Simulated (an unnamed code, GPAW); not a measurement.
# Geometry or basis: what sets the conductance of bicyclo[2.2.2]octane-1,4-dithiol between two Au chains, part 3 of 5

How well does bicyclo[2.2.2]octane-1,4-dithiol between two Au chains conduct once its atoms have relaxed, and how much do cheaper levels lose?

GPAW 26.7.0 and the unnamed code; unnamed-code plane waves; relaxation of the junction with the lead ends held; PAW set soft_1 (the session's first sound run).

So far, transmission at the Fermi level (one spin): step 3 (plane waves, PBE) 0.0294. Also conductance of the perfect lead (G₀): step 3 1.03.

## Step 4: GPAW, dzp

The script solves lead and junction separately, takes H and S in the orbital basis, and joins semi-infinite leads through their self-energies; the dzp basis is the working standard.

This step: GPAW LCAO, PAW setups; Landauer transmission from Green's functions with principal layers (ASE), zero bias (GPAW 26.7.0).

run.py

```python
import json
import numpy as np
from ase import Atoms
from ase.transport.calculators import TransportCalculator
from gpaw import GPAW, FermiDirac
from gpaw.lcao.tools import get_lcao_hamiltonian
from scipy.linalg import eigh

# The junction with lead layers at both ends, along the third cell vector
device = Atoms(
    ['Au', 'Au', 'Au', 'Au', 'Au', 'Au', 'S', 'H', 'H', 'H', 'C', 'C', 'C', 'H', 'H', 'C', 'H', 'H', 'C', 'H', 'H', 'C', 'C', 'C', 'H', 'H', 'H', 'S', 'Au', 'Au', 'Au', 'Au', 'Au', 'Au'],
    positions=[
        [5.69293, 6.09164, 1.30000],
        [5.69293, 6.09164, 3.90000],
        [5.69293, 6.09164, 6.50000],
        [5.69293, 6.09164, 9.10000],
        [5.87436, 7.12444, 11.49970],
        [5.24579, 6.32194, 13.89804],
        [4.21192, 6.57111, 15.89271],
        [7.16397, 6.79214, 16.72065],
        [6.35260, 8.31502, 17.10214],
        [6.06401, 4.59713, 17.26840],
        [6.50355, 7.28378, 17.44771],
        [5.15853, 6.55139, 17.49369],
        [5.38731, 5.10498, 17.96866],
        [4.43709, 4.55470, 17.95546],
        [4.04386, 8.29566, 18.15137],
        [4.22840, 7.27150, 18.50151],
        [3.25494, 6.76270, 18.52921],
        [8.12160, 6.76571, 18.84780],
        [7.14776, 7.27378, 18.87372],
        [7.33116, 8.29982, 19.21897],
        [6.94209, 4.55955, 19.43242],
        [5.99126, 5.10862, 19.41671],
        [6.21836, 6.55731, 19.88461],
        [4.87219, 7.28854, 19.92707],
        [5.31503, 4.60330, 20.11923],
        [5.02226, 8.32123, 20.26861],
        [4.21281, 6.79914, 20.65658],
        [7.16546, 6.59148, 21.48486],
        [6.14975, 6.32885, 23.48689],
        [5.49284, 7.11396, 25.88176],
        [5.69293, 6.09164, 28.28235],
        [5.69293, 6.09164, 30.88235],
        [5.69293, 6.09164, 33.48235],
        [5.69293, 6.09164, 36.08235]],
    cell=[[11.38585, 0.0, 0.0], [0.0, 12.18329, 0.0], [0.0, 0.0, 37.38235]],
    pbc=True)

# One principal layer of the lead: the first 3 atoms of the device
lead = Atoms(
    ['Au', 'Au', 'Au'],
    positions=[
        [5.69293, 6.09164, 1.30000],
        [5.69293, 6.09164, 3.90000],
        [5.69293, 6.09164, 6.50000]],
    cell=[[11.38585, 0.0, 0.0], [0.0, 12.18329, 0.0], [0.0, 0.0, 7.8]],
    pbc=True)

settings = dict(mode='lcao', basis='dzp', xc='PBE', h=0.2,
                occupations=FermiDirac(0.1), maxiter=250,
                mixer=dict(beta=0.1, nmaxold=8, weight=100.0),
                convergence=dict(density=0.0001))
energies = np.arange(-2, 2 + 1e-9, 0.025)
eta = 0.0001
n1, n2 = 1, 1
# k and -k transmit alike, so half of the mesh across the current serves
mesh = [(i, j) for i in range(n1) for j in range(n2) if (i, j) <= (-i % n1, -j % n2)]
weights = np.array([1 if (i, j) == (-i % n1, -j % n2) else 2 for i, j in mesh]) / (n1 * n2)


def ground_state(atoms, size, txt):
    atoms.calc = GPAW(kpts={'size': size, 'gamma': True}, symmetry={'tolerance': 1e-3}, txt=txt, **settings)
    atoms.get_potential_energy()
    return atoms.calc.get_fermi_level()


def blocks(atoms, fermi, points, nz, cells):
    """H - E_F S and S between cell 0 and the cells above it, at each point across the current."""
    kz = np.arange(nz) / nz
    calc = atoms.calc.fixed_density(kpts=[(*k, z) for k in points for z in kz], symmetry='off', txt=None)
    H, S = get_lcao_hamiltonian(calc)
    H = (H - fermi * S).reshape(len(H), len(points), nz, *S.shape[1:])
    S = S.reshape(H.shape[1:])
    phases = [np.exp(-2j * np.pi * kz * R) / nz for R in cells]
    return [(np.einsum('skzij,z->ksij', H, p), np.einsum('kzij,z->kij', S, p)) for p in phases]


def pair(a, b):
    return np.block([[a, b], [b.T.conj(), a]])


def count_channels(h, s, cells, nk=240):
    """Half the number of times that the lead's bands cross each energy, unfolded to its shortest repeat."""
    b = len(h) // cells
    bands = []
    for k in (np.arange(nk + 1) + 0.5) / nk:
        hk, sk = h[:b, :b].copy(), s[:b, :b].copy()
        for R in range(1, cells):
            phase, block = np.exp(2j * np.pi * k * R), slice(R * b, (R + 1) * b)
            hk += h[:b, block] * phase + (h[:b, block] * phase).T.conj()
            sk += s[:b, block] * phase + (s[:b, block] * phase).T.conj()
        w, u = eigh(sk)
        x = u[:, w > 1e-5] / w[w > 1e-5]**0.5  # drop near-dependent combinations
        bands.append(np.r_[eigh(x.T.conj() @ hk @ x, eigvals_only=True), [1e9] * (w <= 1e-5).sum()])
    below = np.array(bands)[:, :, None] < energies
    return (below[1:] != below[:-1]).sum((0, 1)) / 2


fermi_lead = ground_state(lead, (1, 1, 15), 'lead.txt')
fermi_device = ground_state(device, (1, 1, 2), 'device.txt')
T, channels, eigen, tail, misfit, shifts = [], [], [], 0.0, 0.0, []
for first in range(0, len(mesh), 96):
    points = [(i / n1, j / n2) for i, j in mesh[first:first + 96]]
    (H0k, S0k), (H1k, S1k), (H2k, _) = blocks(lead, fermi_lead, points, 5, range(3))
    [(Hk, Sk)] = blocks(device, fermi_device, points, 2, [0])
    tail = max(tail, abs(H2k).max())
    for H0, S0, H1, S1, H, S in zip(H0k, S0k, H1k, S1k, Hk, Sk):
        n = len(S0)
        # Shift the lead onto the potential of the device's first layer
        shift = ((H[:, 0, 0] - H0[:, 0, 0]) / S0[0, 0]).real.mean()
        shifts.append(shift)
        misfit = max(misfit, abs(H[:, :n, :n] - H0 - shift * S0).max())
        Tk, Ck, Ek = [], [], []
        for s in range(len(H)):
            t = s % len(H0)  # a lead without moments serves both spins
            h1, s1 = pair(H0[t] + shift * S0, H1[t] + shift * S1), pair(S0, S1)
            leads = dict(h1=h1, s1=s1, energies=energies, eta=eta, eta1=eta, eta2=eta)
            calc = TransportCalculator(h=H[s], s=S, eigenchannels=3, **leads)
            Tk.append(calc.get_transmission())
            Ek.append(np.sort(calc.eigenchannels_ne, axis=0)[::-1])
            Ck.append(count_channels(h1, s1, 6))
        T.append(Tk)
        channels.append(Ck)
        eigen.append(Ek)
T, channels = np.array(T), np.array(channels)
mean, open_channels = np.einsum('kse,k->se', T, weights), np.einsum('kse,k->se', channels, weights)

print(f'basis functions: device {len(S)}, principal layer {n}')
print(f'Fermi level: lead {fermi_lead:.4f} eV, device {fermi_device:.4f} eV; lead shifted by {np.mean(shifts):.4f} eV')
print(f'largest coupling past the next layer {tail:.2e} eV, largest misfit of the first layer {misfit:.3f} eV')
print('  E-E_F (eV)   ' + 'T (one spin)  channels')
for e, t, c in zip(energies, mean.T, open_channels.T):
    print(f'{e:10.3f}  ', *[f'{x:11.4e}' for x in t], *[f'{x:9.4f}' for x in c])

kT = 8.617333e-5 * 300
fine = np.linspace(energies[0], energies[-1], 4001)
both = np.exp(np.interp(fine, energies, np.log(np.maximum(mean.sum(0) * 2 / len(mean), 1e-30))))
fermi = lambda mu: 1 / (1 + np.exp(np.clip((fine - mu) / kT, -200, 200)))
slope = fermi(0) * (1 - fermi(0)) / kT
G = np.trapezoid(both * slope, fine) / 2
seebeck = -np.trapezoid(both * slope * fine, fine) / (2 * G * 300) * 1e6
print(f'conductance at 300 K: {G:.5g} G0 a cell; thermopower {seebeck:.4g} uV/K')
bias = [0.1, 0.2, 0.5, 1.0, 1.5, 2.0]
current = [38.74 * np.trapezoid(both * (fermi(V / 2) - fermi(-V / 2)), fine) for V in bias]
for V, I in zip(bias, current):
    print(f'current from the zero-bias T(E) at {V} V: {I:.5g} uA')
zero = abs(energies).argmin()
json.dump(dict(energies=energies.tolist(), T=mean.tolist(), channels=open_channels.tolist(), G=G, seebeck=seebeck,
               bias=bias, current=current, tail=tail, misfit=misfit, shift=np.mean(shifts), n_device=len(S), n_lead=n,
               fermi=[fermi_lead, fermi_device], energy=device.get_potential_energy(),
               moments=device.get_magnetic_moments().tolist(), mesh=mesh, weights=weights.tolist(),
               T_k=T[:, :, zero].tolist(), eigen=np.array(eigen[0]).tolist()), open('result.json', 'w'))
```

Started as:

```sh
$ OMP_NUM_THREADS=1 OPENBLAS_NUM_THREADS=1 python run.py
```

The log of the run:

```text
basis functions: device 370, principal layer 45
Fermi level: lead -5.1147 eV, device -4.6582 eV; lead shifted by -0.0037 eV
largest coupling past the next layer 2.46e-07 eV, largest misfit of the first layer 0.097 eV
  E-E_F (eV)   T (one spin)  [channel counts left out]
    -2.000    8.8504e-01
    -1.975    9.8246e-01
    -1.950    9.8972e-01
    -1.925    9.6218e-01
    -1.900    9.7948e-01
    -1.875    9.5602e-01
    -1.850    5.5900e-01
    -1.825    1.9181e-01
    -1.800    6.8548e-02
    -1.775    3.3956e-02
    -1.750    2.4481e-02
    -1.725    2.2629e-02
    -1.700    2.3261e-02
    -1.675    2.4692e-02
    -1.650    2.6321e-02
    -1.625    2.7941e-02
[...]
1.825    1.2495e-04
     1.850    1.3771e-04
     1.875    1.5156e-04
     1.900    1.6658e-04
     1.925    1.8289e-04
     1.950    2.0058e-04
     1.975    2.1978e-04
     2.000    2.4063e-04
conductance at 300 K: 0.084629 G0 a cell; thermopower 214.1 uV/K
current from the zero-bias T(E) at 0.1 V: 0.82355 uA
current from the zero-bias T(E) at 0.2 V: 2.5047 uA
current from the zero-bias T(E) at 0.5 V: 11.314 uA
current from the zero-bias T(E) at 1.0 V: 14.88 uA
current from the zero-bias T(E) at 1.5 V: 15.06 uA
current from the zero-bias T(E) at 2.0 V: 16.48 uA
```

This step gave:

```yaml
conductance: 0.08463 G₀
largest_coupling_past_the_next_principal_layer: 2.46e-7 eV
largest_misfit_of_the_first_principal_layer: 0.09741 eV
shift_that_aligns_the_lead: -0.003706 eV
basis_functions_of_the_junction: 370
basis_functions_of_a_principal_layer: 45
transmission_at_the_fermi_level_one_spin: 0.02592
```

One spin. Table of transmission, zone mean by energy, zero at the Fermi level:

| energy (eV) | transmission, zone mean |
| --- | --- |
| -2.000 | 0.885 |
| -1.950 | 0.990 |
| -1.900 | 0.979 |
| -1.800 | 0.0685 |
| -1.700 | 0.0233 |
| -1.600 | 0.0296 |
| -1.500 | 0.0360 |
| -1.400 | 0.0828 |
| -1.375 | 0.314 |
| -1.300 | 0.948 |
| -1.275 | 0.963 |
| -1.200 | 0.0595 |
| -1.100 | 0.0934 |
| -1.000 | 0.113 |
| -0.950 | 0.128 |
| -0.900 | 0.0929 |
| -0.800 | 0.0313 |
| -0.700 | 0.0118 |
| -0.600 | 0.00505 |
| -0.500 | 0.00514 |
| -0.400 | 0.0303 |
| -0.300 | 0.311 |
| -0.200 | 0.926 |
| -0.100 | 0.697 |
| 0.000 | 0.0259 |
| 0.100 | 3.9e-4 |
| 0.200 | 4.1e-5 |
| 0.300 | 1.4e-4 |
| 0.400 | 1.4e-4 |
| 0.500 | 1.1e-4 |
| 0.600 | 7.3e-5 |
| 0.700 | 4.5e-5 |
| 0.800 | 2.5e-5 |
| 0.900 | 1.2e-5 |
| 1.000 | 3.7e-6 |
| 1.100 | 2.6e-7 |
| 1.200 | 7.9e-7 |
| 1.300 | 5.2e-6 |
| 1.400 | 1.4e-5 |
| 1.500 | 2.7e-5 |
| 1.600 | 4.7e-5 |
| 1.700 | 7.5e-5 |
| 1.800 | 1.1e-4 |
| 1.900 | 1.7e-4 |
| 2.000 | 2.4e-4 |

Not self-consistent under bias; the bias window is split evenly. Table of current through one cell, from the zero-bias transmission by bias:

| bias (V) | current through one cell, from the zero-bias transmission (μA) |
| --- | --- |
| 0.100 | 0.824 |
| 0.200 | 2.50 |
| 0.500 | 11.3 |
| 1.000 | 14.9 |
| 1.500 | 15.1 |
| 2.000 | 16.5 |

The transmission of the three most open eigenchannels by energy, zero at the Fermi level:

| energy (eV) | channel 1 | channel 2 | channel 3 |
| --- | --- | --- | --- |
| -2.000 | 0.875 | 0.00938 | 7.3e-4 |
| -1.800 | 0.0608 | 0.00767 | 7.7e-5 |
| -1.600 | 0.0234 | 0.00611 | 2.4e-5 |
| -1.400 | 0.0726 | 0.0102 | 9.9e-7 |
| -1.200 | 0.0511 | 0.00817 | 1.7e-4 |
| -1.000 | 0.0877 | 0.0229 | 0.00266 |
| -0.800 | 0.0294 | 0.00109 | 8.2e-4 |
| -0.600 | 0.00389 | 0.00112 | 2.8e-5 |
| -0.400 | 0.0301 | 2.0e-4 | 5.8e-6 |
| -0.200 | 0.926 | 1.5e-5 | 9.9e-8 |
| 0.000 | 0.0259 | 0 | 0 |
| 0.200 | 4.1e-5 | 0 | 0 |
| 0.400 | 1.4e-4 | 0 | 0 |
| 0.600 | 7.3e-5 | 0 | 0 |
| 0.800 | 2.5e-5 | 0 | 0 |
| 1.000 | 3.7e-6 | 0 | 0 |
| 1.200 | 7.9e-7 | 0 | 0 |
| 1.400 | 1.4e-5 | 0 | 0 |
| 1.600 | 4.7e-5 | 0 | 0 |
| 1.800 | 1.1e-4 | 0 | 0 |
| 2.000 | 2.4e-4 | 0 | 0 |

At the Fermi level T is 0.0259 against 0.0294 in plane waves. One computed point stands apart from its neighbours (T = 3.6e-6 at 0.15 eV, between 8.3e-5 and 9.3e-6), which enters the thermal average. Couplings past the next layer reach 2.5e-7 eV, small enough to drop; the matrix elements of the cell's first layer differ from the bulk lead's by up to 0.097 eV. That layer keeps its own values in the calculation, and only beyond it is the lead taken as perfect. The Fermi levels of lead and junction count from different zeros of potential, one for each periodic cell; with both set to zero, the small remaining shift is what aligns them. Without spin-orbit coupling, which is large for these atoms, channel counts and T are those of the scalar-relativistic bands. By hand: G = 0.08463 × 77.48 μS = 6.56 μS, a resistance of 153 kΩ; at 0.1 V a linear junction would pass 0.656 μA, and the integral over the bias window gives 0.824 μA.

## Step 5: Single-zeta polarised basis

One radial function a shell plus polarisation makes the matrices smaller; the question is what that costs.

run.py: that of step 4 with these lines changed.

```diff
@@ -59,3 +59,3 @@
 
-settings = dict(mode='lcao', basis='dzp', xc='PBE', h=0.2,
+settings = dict(mode='lcao', basis='szp(dzp)', xc='PBE', h=0.2,
                 occupations=FermiDirac(0.1), maxiter=250,
```

The log of the run:

```text
basis functions: device 246, principal layer 27
Fermi level: lead -4.9536 eV, device -4.6060 eV; lead shifted by -0.0090 eV
largest coupling past the next layer 2.47e-07 eV, largest misfit of the first layer 0.118 eV
  E-E_F (eV)   T (one spin)  [channel counts left out]
    -2.000    8.8036e-02
    -1.975    4.4459e-02
    -1.950    1.7481e-02
[...]
1.975    1.0740e-04
     2.000    1.1977e-04
conductance at 300 K: 0.061449 G0 a cell; thermopower 220.6 uV/K
current from the zero-bias T(E) at 0.1 V: 0.60216 uA
current from the zero-bias T(E) at 0.2 V: 1.8537 uA
current from the zero-bias T(E) at 0.5 V: 9.8181 uA
current from the zero-bias T(E) at 1.0 V: 14.005 uA
current from the zero-bias T(E) at 1.5 V: 14.172 uA
current from the zero-bias T(E) at 2.0 V: 14.913 uA
```

This step gave:

```
conductance                                    : 0.06145 G₀
largest coupling past the next principal layer : 2.47e-7 eV
largest misfit of the first principal layer    : 0.1180 eV
shift that aligns the lead                     : -0.009044 eV
basis functions of the junction                : 246
basis functions of a principal layer           : 27
transmission at the Fermi level (one spin)     : 0.01682
```

One spin. The transmission, zone mean by energy, zero at the Fermi level:

energy (eV), log10 transmission, zone mean and a bar from the least value:
```
   -2.000       -1.1 #########################
   -1.900       -2.6 ##################
   -1.800       -2.2 ####################
   -1.700       -2.0 #####################
   -1.600       -1.8 ######################
   -1.500       -1.5 #######################
   -1.400       -0.4 ############################
   -1.375       -0.3 #############################
   -1.300       -2.2 ####################
   -1.200       -2.1 ####################
   -1.100       -1.3 ########################
   -1.050       -0.9 ##########################
   -1.000       -1.2 #########################
   -0.900       -1.4 ########################
   -0.800       -1.7 ######################
   -0.700       -2.1 ####################
   -0.600       -2.3 ###################
   -0.500       -2.1 ####################
   -0.400       -1.4 ########################
   -0.300       -0.4 ############################
   -0.225        0.0 ##############################
   -0.200       -0.1 ##############################
   -0.100       -0.4 ############################
    0.000       -1.8 ######################
    0.100       -4.0 ###########
    0.200       -3.9 ############
    0.300       -3.7 #############
    0.400       -3.7 #############
    0.500       -3.8 ############
    0.600       -3.9 ############
    0.700       -4.1 ###########
    0.800       -4.3 ##########
    0.900       -4.5 #########
    1.000       -4.7 ########
    1.100       -5.0 #######
    1.200       -5.4 #####
    1.300       -6.4 
    1.400       -6.3 #
    1.500       -5.4 #####
    1.600       -4.9 #######
    1.700       -4.6 #########
    1.800       -4.3 ##########
    1.900       -4.1 ###########
    2.000       -3.9 ############
```

The conductance, 0.0614 G₀, lies 27 % below that of the dzp run. One computed point stands apart from its neighbours (T = 1.3e-6 at 0.125 eV, between 9.7e-5 and 2.2e-5), which enters the thermal average.

## Step 6: GPAW, sz: basis = "sz(dzp)"

One function for each valence shell of the setup, as for a first survey of a large system.

run.py: that of step 5 with these lines changed.

```diff
@@ -59,3 +59,3 @@
 
-settings = dict(mode='lcao', basis='szp(dzp)', xc='PBE', h=0.2,
+settings = dict(mode='lcao', basis='sz(dzp)', xc='PBE', h=0.2,
                 occupations=FermiDirac(0.1), maxiter=250,
```

The log of the run:

```text
basis functions: device 124, principal layer 18
Fermi level: lead -4.8958 eV, device -4.5943 eV; lead shifted by -0.0071 eV
largest coupling past the next layer 2.47e-07 eV, largest misfit of the first layer 0.114 eV
  E-E_F (eV)   T (one spin)  [channel counts left out]
    -2.000    3.9481e-02
    -1.975    2.7961e-02
    -1.950    1.3768e-02
[...]
1.975    3.0965e-04
     2.000    3.3513e-04
conductance at 300 K: 0.039332 G0 a cell; thermopower 241.7 uV/K
current from the zero-bias T(E) at 0.1 V: 0.39822 uA
current from the zero-bias T(E) at 0.2 V: 1.3265 uA
current from the zero-bias T(E) at 0.5 V: 8.4671 uA
current from the zero-bias T(E) at 1.0 V: 12.098 uA
current from the zero-bias T(E) at 1.5 V: 12.228 uA
current from the zero-bias T(E) at 2.0 V: 12.819 uA
```

Numbers from this step:

- conductance: 0.03933 G₀
- largest misfit of the first principal layer: 0.1144 eV
- shift that aligns the lead: -0.007123 eV
- basis functions of the junction: 124
- basis functions of a principal layer: 18
- transmission at the Fermi level (one spin): 0.009284

One spin. The transmission, zone mean by energy, zero at the Fermi level:

| energy (eV) | transmission, zone mean |
| --- | --- |
| -2.000 | 0.0395 |
| -1.900 | 0.00213 |
| -1.800 | 0.00543 |
| -1.700 | 0.00915 |
| -1.600 | 0.0127 |
| -1.500 | 0.0254 |
| -1.400 | 0.400 |
| -1.375 | 0.675 |
| -1.300 | 0.00829 |
| -1.200 | 0.0125 |
| -1.100 | 0.0470 |
| -1.050 | 0.113 |
| -1.000 | 0.0590 |
| -0.900 | 0.0313 |
| -0.800 | 0.0162 |
| -0.700 | 0.00773 |
| -0.600 | 0.00397 |
| -0.500 | 0.00578 |
| -0.400 | 0.0344 |
| -0.300 | 0.332 |
| -0.225 | 0.857 |
| -0.200 | 0.857 |
| -0.100 | 0.315 |
| 0.000 | 0.00928 |
| 0.100 | 3.8e-5 |
| 0.200 | 8.9e-5 |
| 0.300 | 1.4e-4 |
| 0.400 | 1.1e-4 |
| 0.500 | 7.9e-5 |
| 0.600 | 4.8e-5 |
| 0.700 | 2.6e-5 |
| 0.800 | 1.1e-5 |
| 0.900 | 2.9e-6 |
| 1.000 | 2.6e-8 |
| 1.100 | 1.8e-6 |
| 1.200 | 7.9e-6 |
| 1.300 | 1.8e-5 |
| 1.400 | 3.4e-5 |
| 1.500 | 5.6e-5 |
| 1.600 | 8.5e-5 |
| 1.700 | 1.2e-4 |
| 1.800 | 1.7e-4 |
| 1.900 | 2.4e-4 |
| 2.000 | 3.4e-4 |

The conductance, 0.0393 G₀, lies 54 % below that of the dzp run. One computed point stands apart from its neighbours (T = 1.6e-7 at 0.125 eV, between 3.8e-5 and 2.2e-5), which enters the thermal average.

[end of part 3 of 5]

[Logs are printed without paths, hosts, clocks, repeated set-up lines and the standing remarks that a program may print on its own settings, such as how far it seeks lower states.]

[Hosts, paths, dates, database ids (printed as entryN), source tags and the programs' standing remarks are cut or masked in the printed files.]
